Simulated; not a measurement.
# Electroresistance of Pt/BeO/Rh, part 5 of 6

Both polarities of the barrier in Pt/BeO/Rh, relaxed and compared. The lower electrode is Pt fcc(111), the upper one Rh fcc(111); the barrier is BeO wurtzite(0001) (whole bilayers). In the first transport cell, after relaxation, the nearest pair of electrode and barrier is Pt–O at 2.21 Å, along the normal, at the lower face and Rh–Be at 2.49 Å, along the normal, at the upper one. All share a net of side 2.807 Å, which strains the lower electrode by +0.0 %, the upper one by +3.6 % and the barrier by +3.6 %, against typed lattice constants near PBE's. The first steps treat the bulk electrodes alone.

PBE DFT, plane waves, PAW files (the session's first sound run).

So far. Step 6 (Conductance, polarity O face on the lower electrode …): G = 2.9e11 S/m² (1/G = 3.47 Ω µm²). The largest error estimate is 42 %, from the leads' potential steps. In the worse lead the potential repeats within 15 meV, which the program lets pass, though it still puts 42 % of error on the junction's conductance through them. By hand, Landauer's formula with T at one energy: G = (e²/h) ΣT / A = 3.874e-5 S × 4.9e-4 / 6.824 Å² = 2.8e11 S/m², with T summed over both spins.

## Step 8: Transmission over a wide range of energy, polarity Be face on the lower electrode, gap between the electrodes 11.52 Å

This step: PBE DFT, plane waves, PAW files; ballistic transmission by layer matching between semi-infinite leads.

System of this step: Pt/BeO/Rh. The cell holds 24 atoms: 8 Pt, 4 Be, 4 O and 8 Rh. Its edges and angles: a = 2.807 Å, b = 2.807 Å, c = 56.781 Å, α = 90.0°, β = 90.0°, γ = 120.0°. Regions: left electrode, 8 atoms (8 Pt); barrier, 8 atoms (4 Be and 4 O); right electrode, 8 atoms (8 Rh). Vacuum lies along c.

A wide window again for the changed junction, to set beside the first polarity.

input.yaml

```yaml
crystal:
  lattice:
    - [2.807, 0.0, 0.0]
    - [-1.4035, 2.4309333084, 0.0]
    - [0.0, 0.0, 56.7812487014]
  atoms:
    - { symbol: Pt, position: [0.66666667, 0.33333333, 0.1232801349] }
    - { symbol: Pt, position: [0.0, 0.0, 0.1636867425] }
    - { symbol: Pt, position: [0.33333333, 0.66666667, 0.2040933501] }
    - { symbol: Pt, position: [0.66666667, 0.33333333, 0.2444999576] }
    - { symbol: Pt, position: [0.0, 0.0, 0.2849065652] }
    - { symbol: Pt, position: [0.33333333, 0.66666667, 0.3253131728] }
    - { symbol: Pt, position: [0.66666667, 0.33333333, 0.3657197804] }
    - { symbol: Pt, position: [0.0, 0.0, 0.40718229] }
    - { symbol: Be, position: [0.0, 0.0, 0.4497924855] }
    - { symbol: O, position: [0.33333333, 0.66666667, 0.4583157355] }
    - { symbol: Be, position: [0.33333333, 0.66666667, 0.4879800493] }
    - { symbol: O, position: [0.0, 0.0, 0.4966152836] }
    - { symbol: Be, position: [0.0, 0.0, 0.5262031987] }
    - { symbol: O, position: [0.33333333, 0.66666667, 0.534850829] }
    - { symbol: Be, position: [0.33333333, 0.66666667, 0.5646296251] }
    - { symbol: O, position: [0.0, 0.0, 0.5724980119] }
    - { symbol: Rh, position: [0.0, 0.0, 0.610028766] }
    - { symbol: Rh, position: [0.33333333, 0.66666667, 0.6473307826] }
    - { symbol: Rh, position: [0.66666667, 0.33333333, 0.6855622963] }
    - { symbol: Rh, position: [0.0, 0.0, 0.7237938101] }
    - { symbol: Rh, position: [0.33333333, 0.66666667, 0.7620253238] }
    - { symbol: Rh, position: [0.66666667, 0.33333333, 0.8002568376] }
    - { symbol: Rh, position: [0.0, 0.0, 0.8384883513] }
    - { symbol: Rh, position: [0.33333333, 0.66666667, 0.8767198651] }
kpoints:
  mp_grid: { grid: [12, 12, 1] }
scf:
  occupations: { method: fermi_dirac, width: 0.1 }
  max_iter: 150
hamiltonian:
  xc: pbe
output:
  transmission:
    kmesh: [18, 18]
    e_range: [-2, 3]
    de: 0.1
    leads: [[3, 4], [20, 21]]
  dos: { projected: true, e_range: [-6, 5], de: 0.05 }
  write_potential: true
  write_density: true
  volumetric_format: npy
```

Command:

```console
$ dft run input.yaml --threads 4 --pin off --max-ram 12288MiB --backend cpu --events-out ev --progress --plain --runs-dir out
```

Numbers of over 12 decimals in the logs are rounded to 6 here.

The log of the run:

```text
[...]
Crystal: 24 atoms, lattice volume = 387.454 Å³
Basis set: ecut = 420 eV, 7617 PW (Γ)
Bands: 188, of which v1, the nominal top of the filled ones, is band 156 counted from 1 (155 counted from 0)
Symmetry: 6 space group operations
[...]
k-points: 19 of 144 (time reversal used)
[...]
SCF iter   1: F=—  HF=-154057.447683 eV  |F-HF|=—  |Δ(HF+E_count)|=         —  Δρ=3.78e-2  dr2=5.56e2  ethr=1.77e-3  ⟨swp⟩=7.0  Hψ=14411  notcnv=0  defer=142
[...]
SCF iter  12: F=-154056.730707 eV  HF=-154056.730707 eV  |F-HF|=1.53e-8  |Δ(HF+E_count)|=  9.90e-10  Δρ=1.06e-6  dr2=1.59e-8  ethr=3.21e-11  ⟨swp⟩=2.9  Hψ=6641  notcnv=0
SCF 1 converged in 12 iterations: F = -154056.730707 eV  dr2 = 1.59e-8
[...]
transmission: 205 of 2035 steps passed
transmission: 409 of 2035 steps passed
[...]
transmission: 2035 of 2035 steps passed
[...]
SCF converged after 12 iterations
Free energy (F): -154056.730707 eV
[...]
Internal energy: -154055.856534 eV  (E = F + TS)
E sigma→0 (E₀):  -154056.293621 eV
Entropy (-TS):   -0.874173 eV (-36.424 meV/atom)
Fermi energy:    13.425736 eV
[...]
--- Band table (eV; the first three rows and the last of 19) ---
  k-point 0: bands = [... 152 lower, 12.5169, 12.5169, 12.5528, 12.5528, 12.5906, 12.5906, 12.6426, 12.9056, ... 28 higher]
  k-point 1: bands = [... 152 lower, 12.3957, 12.4043, 12.5264, 12.5415, 12.5657, 12.6297, 12.6834, 12.6940, ... 28 higher]
  k-point 2: bands = [... 152 lower, 12.2550, 12.2562, 12.3466, 12.4496, 12.5429, 12.6487, 12.7501, 12.8590, ... 28 higher]
  k-point 18: bands = [... 152 lower, 13.3664, 13.5436, 13.5576, 13.5833, 13.7672, 13.7767, 13.7901, 14.1061, ... 28 higher]
--- Transmission ---
  basis      : 61 plane waves across, 55 finite elements along
  points     : 37, standing for a mesh of 18 x 18
[...]
channels       : 1.793210e0 a spin
[...]
slowest decay  : 0.1782 /Å at (0.3333, 0.3333)
[...]
channels       : 1.833333e0 a spin
[...]
junction   : crystal 0 to crystal 1, 14.33 to 41.49 Å
    transmission   : 5.621021e-5 a spin
[...]
```

It took 2.7 min on 4 threads of Intel Xeon Platinum 8259CL at 2.50GHz (Skylake/Cascade Lake), shared host; peak memory 2.6 GiB.

Numbers from this step:

```yaml
free_energy: -154056.7307 eV
fermi_energy: 13.43 eV
transmission_at_the_fermi_level_a_spin_zone_mean: 5.62e-5
channels_of_the_lower_lead: 1.793
channels_of_the_upper_lead: 1.833
potential_step_in_the_lower_lead: 9.8 meV
potential_step_in_the_upper_lead: 14.7 meV
```

One spin. Table of transmission, zone mean by energy, zero at the Fermi level:

energy (eV), log10 transmission, zone mean and a bar from the least value:
```
    -2.00       -2.1 #############################
    -1.80       -2.0 ##############################
    -1.70       -2.6 #######################
    -1.50       -2.5 ########################
    -1.40       -2.5 ########################
    -1.30       -2.8 #####################
    -1.10       -3.2 ###############
    -1.00       -3.0 #################
    -0.80       -3.3 ###############
    -0.60       -3.6 ###########
    -0.40       -3.9 #######
    -0.30       -4.1 #####
    -0.10       -4.2 ####
     0.00       -4.3 ###
     0.10       -4.2 ####
     0.20       -4.2 ###
     0.40       -3.9 #######
     0.60       -4.1 #####
     0.80       -3.9 ######
     0.90       -4.2 ###
     1.10       -4.4 #
     1.30       -4.4 #
     1.40       -4.3 #
     1.60       -4.2 ###
     1.80       -4.4 #
     2.00       -4.4 #
     2.10       -4.4 
     2.30       -4.5 
     2.50       -4.2 ###
     2.70       -4.2 ####
     2.80       -4.1 ####
     3.00       -4.1 #####
```

One spin. Table of open channels, zone mean by energy, zero at the Fermi level:

```csv
energy (eV),lower lead,upper lead
-2.00,1.86,1.70
-1.80,1.83,1.72
-1.50,1.67,1.73
-1.30,1.59,1.88
-1.00,1.80,1.93
-0.80,1.52,1.83
-0.60,1.69,1.76
-0.30,1.93,1.74
-0.10,1.91,1.70
0.00,1.79,1.83
0.10,1.40,1.98
0.40,0.75,2.10
0.60,0.620,1.74
0.90,0.769,0.707
1.10,0.713,0.605
1.30,0.75,0.660
1.60,0.769,0.731
1.80,0.806,0.713
2.00,0.815,0.75
2.30,0.796,0.769
2.50,0.833,0.824
2.80,0.852,0.824
3.00,0.833,0.806
```

Transmission over k1 and k2. At 0.0000 eV from the Fermi level.

Ten even steps from '_' (0.00 × 1e-4) to '@' (4.94 × 1e-4):
```
__==______________==________________
____..--__....__--..________________
____--==..______..==--______________
______......____......______________
____..__..__________..__..__________
____..____________________..________
______________======________________
____--....____==@@@@==____....--____
::==..==..____==@@__@@==____..==..==
______--....____==@@@@==____....--__
__________________======____________
__________..____________________..__
____________..__..__________..__..__
________________......____......____
________________--==..______..==--__
__________________..--__....__--..__
__________________==______________==
::________________::________________
```
Columns: k1 (b1) from -0.5 to 0.444; rows upwards: k2 (b2) from -0.5 to 0.444.

Open channels of the lower lead over k1 and k2. At 0.0000 eV from the Fermi level.

Ten even steps from '0' (0.00) to '9' (3.00):
```
693399933963339333
639999999936363363
639663336693633033
699666336669969339
699366333663996363
699333633633399633
639333363633339363
639663336633366936
399666666666666699
663966333663336693
636393333636333393
633699333633633399
636369936633366399
693396996663366699
633033639663336693
636336363999999993
633393336933999339
366666666366666666
```
Columns: k1 (b1) from -0.5 to 0.444; rows upwards: k2 (b2) from -0.5 to 0.444.

Open channels of the upper lead over k1 and k2. At 0.0000 eV from the Fermi level.

Ten even steps from '0' (1.00) to '9' (3.00):
```
595500055950000000
559955559955050050
059955055995000900
005555555555000000
005555555555500050
005055555555050000
555555555555555550
559555559955555955
999955559995555999
555955555995555595
505555555555555555
000005055555555050
005000555555555550
000000055555555550
000900059955055995
505005055995555995
500000005955000559
955000055955000055
```
Columns: k1 (b1) from -0.5 to 0.444; rows upwards: k2 (b2) from -0.5 to 0.444.

Projected DOS an atom over height of the atomic layer and energy from the Fermi level. Layers: Pt Pt Pt Pt Pt Pt Pt Pt Be O Be O Be O BeO Rh Rh Rh Rh Rh Rh Rh Rh; projections on atoms miss part of the total, and the computed bands can run out at the top of the range; a column is the mean of 2 neighbouring layers, the last of those left over.

Values in states/eV, 22 rows by 12 columns, each cell a mean:
```
0.12 0.15 0.14 0.10 0.04 0.00 0.01 0.09 0.13 0.11 0.13 0.09
0.13 0.16 0.14 0.12 0.04 0.00 0.01 0.11 0.15 0.14 0.16 0.13
0.15 0.15 0.15 0.15 0.05 0.00 0.01 0.11 0.15 0.17 0.17 0.17
0.18 0.18 0.18 0.20 0.05 0.00 0.00 0.10 0.16 0.18 0.19 0.20
0.21 0.20 0.20 0.19 0.04 0.00 0.00 0.11 0.19 0.20 0.21 0.24
0.25 0.22 0.23 0.23 0.04 0.00 0.00 0.11 0.20 0.21 0.22 0.25
0.24 0.22 0.22 0.23 0.03 0.00 0.00 0.13 0.23 0.24 0.23 0.28
0.26 0.22 0.23 0.25 0.03 0.00 0.00 0.16 0.28 0.29 0.27 0.33
0.29 0.24 0.25 0.29 0.02 0.00 0.00 0.73 0.94 0.91 0.84 0.81
1.10 1.05 1.04 0.88 0.02 0.00 0.00 0.81 1.93 1.90 2.08 2.09
1.96 1.74 1.80 1.53 0.03 0.00 0.00 0.83 1.39 1.47 1.50 2.12
1.64 1.23 1.23 1.45 0.03 0.00 0.00 0.93 1.44 1.57 1.42 2.21
1.61 1.22 1.21 1.93 0.06 0.01 0.01 0.87 1.53 1.56 1.52 1.90
1.43 1.51 1.46 1.55 0.06 0.01 0.02 1.12 1.46 1.46 1.41 2.52
1.47 1.24 1.24 1.62 0.06 0.02 0.03 1.08 1.69 1.97 1.84 2.60
1.88 1.23 1.23 1.78 0.08 0.06 0.11 0.79 2.06 1.80 1.90 1.53
2.07 2.21 2.26 2.14 0.19 0.37 0.56 0.69 1.56 1.58 1.55 1.20
1.34 1.60 1.59 1.47 0.51 0.93 1.21 0.94 1.38 1.37 1.36 1.34
1.30 1.62 1.57 1.36 0.76 0.92 0.63 1.16 1.54 1.55 1.70 1.42
1.04 1.12 1.13 1.10 0.78 0.57 0.56 0.98 2.08 1.96 2.20 0.73
1.47 1.19 1.20 1.50 0.84 0.59 0.55 0.68 1.19 1.09 0.94 0.19
1.09 1.43 1.46 1.04 0.44 0.38 0.35 0.36 0.19 0.18 0.17 0.06
```
Columns: height of the atomic layer (Å) from 8.15 to 49.8 (not evenly spaced); rows upwards: energy from the Fermi level (eV) from -6 to 5.05.

At the Fermi level the transmission is 5.6e-5, as a zone mean for one spin on this coarse mesh. At the Fermi level the layers of this cell's barrier hold from 1.3e-4 to 0.051 states an eV and atom. In the worse lead the potential repeats within 15 meV, which the program lets pass.

## Step 9: Conductance on a fine mesh, polarity Be face on the lower electrode, gap between the electrodes 11.52 Å

The conductance of the changed junction, on the mesh and energies of the first conductance run.

Changes to input.yaml since step 8:

```diff
@@ -39,9 +39,5 @@
   transmission:
-    kmesh: [18, 18]
-    e_range: [-2, 3]
-    de: 0.1
+    kmesh: [36, 36]
+    e_range: [-0.26, 0.27]
+    de: 0.0375
     leads: [[3, 4], [20, 21]]
-  dos: { projected: true, e_range: [-6, 5], de: 0.05 }
-  write_potential: true
-  write_density: true
-  volumetric_format: npy
```

The log of the run:

```text
[...]
Crystal: 24 atoms, lattice volume = 387.454 Å³
Basis set: ecut = 420 eV, 7617 PW (Γ)
Bands: 188, of which v1, the nominal top of the filled ones, is band 156 counted from 1 (155 counted from 0)
Symmetry: 6 space group operations
[...]
k-points: 19 of 144 (time reversal used)
[...]
SCF iter   1: F=—  HF=-154057.447683 eV  |F-HF|=—  |Δ(HF+E_count)|=         —  Δρ=3.78e-2  dr2=5.56e2  ethr=1.77e-3  ⟨swp⟩=7.0  Hψ=14411  notcnv=0  defer=142
[...]
SCF iter  12: F=-154056.730707 eV  HF=-154056.730707 eV  |F-HF|=1.53e-8  |Δ(HF+E_count)|=  9.90e-10  Δρ=1.06e-6  dr2=1.59e-8  ethr=3.21e-11  ⟨swp⟩=2.9  Hψ=6641  notcnv=0
SCF 1 converged in 12 iterations: F = -154056.730707 eV  dr2 = 1.59e-8
[...]
transmission: 674 of 6731 steps passed
transmission: 1347 of 6731 steps passed
[...]
transmission: 6731 of 6731 steps passed
SCF converged after 12 iterations
Free energy (F): -154056.730707 eV
[...]
Internal energy: -154055.856534 eV  (E = F + TS)
E sigma→0 (E₀):  -154056.293621 eV
Entropy (-TS):   -0.874173 eV (-36.424 meV/atom)
Fermi energy:    13.425736 eV
[...]
--- Band table (eV; the first three rows and the last of 19) ---
  k-point 0: bands = [... 152 lower, 12.5169, 12.5169, 12.5528, 12.5528, 12.5906, 12.5906, 12.6426, 12.9056, ... 28 higher]
  k-point 1: bands = [... 152 lower, 12.3957, 12.4043, 12.5264, 12.5415, 12.5657, 12.6297, 12.6834, 12.6940, ... 28 higher]
  k-point 2: bands = [... 152 lower, 12.2550, 12.2562, 12.3466, 12.4496, 12.5429, 12.6487, 12.7501, 12.8590, ... 28 higher]
  k-point 18: bands = [... 152 lower, 13.3664, 13.5436, 13.5576, 13.5833, 13.7672, 13.7767, 13.7901, 14.1061, ... 28 higher]
--- Transmission ---
  basis      : 61 plane waves across, 53 finite elements along
  points     : 127, standing for a mesh of 36 x 36
[...]
filled         : 29.8 meV over the level at which it is neutral
    channels       : 1.730710e0 a spin
[...]
slowest decay  : 0.0883 /Å at (0.3611, 0.2778)
[...]
filled         : 21.4 meV under the level at which it is neutral
    channels       : 1.814815e0 a spin
[...]
junction   : crystal 0 to crystal 1, 14.33 to 41.49 Å
    transmission   : 8.402824e-5 a spin
[...]
resistance     : 1.1029e1 Ω µm² beyond half of each lead's own
```

The job ended after 5.5 min (4 threads; peak memory 2.2 GiB; 18 min of CPU time).

This step gave:

* transmission at the Fermi level (a spin, zone mean): 8.40e-5
* channels of the lower lead: 1.731
* channels of the upper lead: 1.815
* ballistic conductance of the lower lead: 1.92e15 S/m²
* junction conductance: 9.07e10 S/m²
* error estimates by source, in the log's order: 1.8, 6.6, 32.2, 19, 1.5 %
* resistance-area product beyond the leads: 11.03 Ω um²

One spin. Table of transmission, zone mean by energy, zero at the Fermi level:

```csv
energy (eV),"transmission, zone mean"
-0.260,1.1e-4
-0.223,1.0e-4
-0.185,1.0e-4
-0.147,9.2e-5
-0.110,8.7e-5
-0.072,8.4e-5
-0.035,7.7e-5
0.003,8.4e-5
0.040,8.8e-5
0.077,8.3e-5
0.115,7.5e-5
0.152,7.7e-5
0.190,7.6e-5
0.228,8.2e-5
0.265,9.4e-5
```

One spin. The open channels, zone mean by energy, zero at the Fermi level:

```csv
energy (eV),lower lead,upper lead
-0.260,2.00,1.71
-0.223,2.02,1.74
-0.185,2.06,1.78
-0.147,2.00,1.76
-0.110,1.89,1.77
-0.072,1.89,1.76
-0.035,1.81,1.82
0.003,1.73,1.81
0.040,1.54,1.81
0.077,1.41,1.86
0.115,1.29,1.96
0.152,1.18,2.00
0.190,1.16,2.03
0.228,1.02,2.08
0.265,0.975,2.12
```

Transmission over k1 and k2. At 0.0025 eV from the Fermi level.

Values in units of 1e-3, 12 rows by 16 columns, each cell a mean:
```
0.1 0.1 0.1 0.0 0.0 0.0 0.0 0.1 0.2 0.3 0.0 0.0 0.0 0.0 0.0 0.3
0.0 0.1 0.1 0.1 0.1 0.1 0.1 0.1 0.1 0.1 0.0 0.0 0.0 0.0 0.0 0.0
0.0 0.0 0.1 0.1 0.1 0.0 0.0 0.1 0.1 0.1 0.0 0.0 0.0 0.0 0.0 0.0
0.0 0.0 0.1 0.1 0.0 0.0 0.0 0.0 0.0 0.0 0.1 0.1 0.0 0.0 0.0 0.0
0.0 0.0 0.1 0.1 0.0 0.0 0.2 0.2 0.2 0.0 0.0 0.1 0.0 0.0 0.0 0.0
0.1 0.1 0.1 0.1 0.0 0.0 0.2 1.3 1.2 0.3 0.0 0.0 0.1 0.1 0.1 0.5
0.4 0.1 0.1 0.1 0.1 0.0 0.1 0.4 1.2 0.4 0.1 0.0 0.1 0.1 0.1 0.1
0.0 0.0 0.0 0.0 0.1 0.0 0.0 0.0 0.1 0.1 0.1 0.0 0.0 0.1 0.1 0.0
0.0 0.0 0.0 0.0 0.0 0.1 0.1 0.1 0.0 0.0 0.0 0.0 0.1 0.1 0.1 0.0
0.0 0.0 0.0 0.0 0.0 0.0 0.0 0.1 0.1 0.1 0.0 0.0 0.1 0.1 0.1 0.0
0.0 0.0 0.0 0.0 0.0 0.0 0.0 0.1 0.1 0.1 0.1 0.1 0.0 0.1 0.1 0.1
0.4 0.0 0.0 0.0 0.0 0.0 0.0 0.4 0.2 0.0 0.0 0.0 0.0 0.0 0.0 0.2
```
Columns: k1 (b1) from -0.5 to 0.472; rows upwards: k2 (b2) from -0.5 to 0.472.

G = 9.1e10 S/m² (1/G = 11.0 Ω µm²), 0.31 times the step before of this kind. The largest error estimate is 32 %, from the mesh across the current. In the worse lead the potential repeats within 15 meV, which the program lets pass, though it still puts 19 % of error on the junction's conductance through them.

## Step 10: Electroresistance

This step: Tunnel electroresistance (G_up - G_down) / G_down from the conductances of both polarities, PBE DFT, plane waves, PAW files.

No new run: the two polarities are divided.

This step gave:

| Item | Value |
| --- | --- |
| conductance, first polarity (S/m²) | 2.88e11 |
| conductance, second polarity (S/m²) | 9.07e10 |
| electroresistance | 220 % |

The two conductances carry error estimates of up to 42 % and 32 %, which the ratio inherits.

[end of part 5 of 6]

[Logs are printed without paths, hosts, clocks, repeated set-up lines and the standing remarks that a program may print on its own settings, such as how far it seeks lower states.]

[Hosts, paths, dates, database ids (printed as entryN), source tags and the programs' standing remarks are cut or masked in the printed files.]
